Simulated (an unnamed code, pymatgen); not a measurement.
# What does CaTi look like in a diffractometer?

Space group P4/nmm (no. 129, origin choice 1), a = 3.2050 Å, c = 10.3731 Å.

| site | atom | x | y | z |
| --- | --- | --- | --- | --- |
| 2c | Ti | 1/2 | 0 | 0.4204 |
| 2c | Ca | 1/2 | 0 | 0.8406 |

A made-up structure: cell and coordinates come from a PBE relaxation of a made-up starting structure.

Q: Which lines appear with Cu Kα (mean) X-rays, λ = 1.54184 Å between 10° and 80°, and how strong are they (the 25 strongest lines; isotropic B of 0.63 Å² (Ti) and 0.62 Å² (Ca))?

```tsv
2θ (°)	d (Å)	I	hkl
17.096	5.1866	1.4	002
25.766	3.4577	16.5	003
29.163	3.0621	3.8	101
32.850	2.7264	100.0	102
34.588	2.5933	7.8	004
38.292	2.3505	17.7	103
39.775	2.2662	36.5	110
40.754	2.2140	3.0	111
43.628	2.0746	4.2	005
44.965	2.0160	0.7	104
47.999	1.8954	10.0	113
52.547	1.7416	16.9	105
53.714	1.7065	7.4	114
57.512	1.6025	10.4	200
58.259	1.5837	0.9	201
60.502	1.5302	5.5	115
62.696	1.4819	2.8	007
64.043	1.4539	3.6	203
65.773	1.4198	0.5	211
67.839	1.3815	17.7	212
68.877	1.3632	3.0	204
69.941	1.3451	2.6	107
71.217	1.3240	4.2	213
74.873	1.2682	2.6	205
76.863	1.2403	5.4	117
```

The strongest lines are 102 at 32.85°, 110 at 39.77° and 103 at 38.29°. Calculated with pymatgen: kinematic powder X-ray diffraction, neutral independent atoms without anomalous dispersion, Lorentz-polarisation factor of an unpolarised beam without monochromator.

Intensity goes as |F|² × multiplicity × Lorentz-polarisation factor, with F = Σ f exp(−B s²) × Σ exp 2πi(hx + ky + lz) over the elements, s = sin θ/λ (f in electrons):

| hkl | s (Å⁻¹) | Ti: f·T × phase sum | Ca: f·T × phase sum | abs F | m | LP | I |
| --- | --- | --- | --- | --- | --- | --- | --- |
| 102 | 0.183 | 16.22 × (0.00+1.68i) | 14.46 × (0.00+1.82i) | 53.6 | 8 | 22.2 | 100.0 |
| 104 | 0.248 | 14.03 × (0.00+1.82i) | 12.48 × (0.00-1.52i) | 6.5 | 8 | 11.1 | 0.7 |
| 110 | 0.221 | 14.94 × (-2.00) | 13.29 × (-2.00) | 56.5 | 4 | 14.6 | 36.5 |

For 102, |F| is 87 % of what all atoms in phase would give; for 104 it is 12 %.

Predict the lines for neutrons of λ = 2.52 Å, 5° to 120° (lines of intensity 0.1 or more), with isotropic B of 1.21 Å² (Ti) and 1.25 Å² (Ca).

| 2θ (°) | d (Å) | I | hkl |
| --- | --- | --- | --- |
| 13.954 | 10.3731 | 100.0 | 001 |
| 28.120 | 5.1866 | 11.9 | 002 |
| 42.742 | 3.4577 | 7.1 | 003 |
| 48.596 | 3.0621 | 36.5 | 101 |
| 55.051 | 2.7264 | 1.8 | 102 |
| 58.139 | 2.5933 | 0.6 | 004 |
| 64.830 | 2.3505 | 11.7 | 103 |
| 67.557 | 2.2662 | 0.5 | 110 |
| 69.375 | 2.2140 | 19.5 | 111 |
| 74.709 | 2.0767 | 8.3 | 112 |
| 74.795 | 2.0746 | 0.3 | 005 |
| 77.365 | 2.0160 | 24.2 | 104 |
| 83.328 | 1.8954 | 9.5 | 113 |
| 92.685 | 1.7416 | 2.5 | 105 |
| 93.573 | 1.7289 | 6.7 | 006 |
| 95.186 | 1.7065 | 1.1 | 114 |
| 103.679 | 1.6025 | 0.3 | 200 |
| 105.426 | 1.5837 | 12.0 | 201 |
| 110.764 | 1.5311 | 5.6 | 202 |
| 110.853 | 1.5302 | 0.8 | 115 |
| 111.805 | 1.5216 | 1.2 | 106 |

The strongest lines are 001 at 13.95°, 101 at 48.60° and 104 at 77.36°. These are simulated lines (pymatgen; kinematic powder neutron diffraction, constant wavelength, bound coherent scattering lengths of natural elements, Lorentz factor 1/(sin² θ cos θ), nuclear scattering alone).

Scattering powers: Ti Z = 22, b = -3.438 fm and Ca Z = 20, b = 4.7 fm. Ti scatters neutrons with a negative length.

Run times and hardware (CaTi), all on 4 threads of Arm Neoverse V2, shared host:

| program | run | level | atoms | k-mesh | cutoff | wall time |
| --- | --- | --- | --- | --- | --- | --- |
| pymatgen | X-ray powder pattern | – | – | – | – | 1.2 s |
| pymatgen | neutron powder pattern | – | – | – | – | 1.2 s |
| unnamed code | cell relaxation | PBE | 4 | 8×8×3 | 420 eV | 8.8 s |

[Logs are printed without paths, hosts, clocks, repeated set-up lines and the standing remarks that a program may print on its own settings, such as how far it seeks lower states.]

[A formula made up here can match a known compound.]
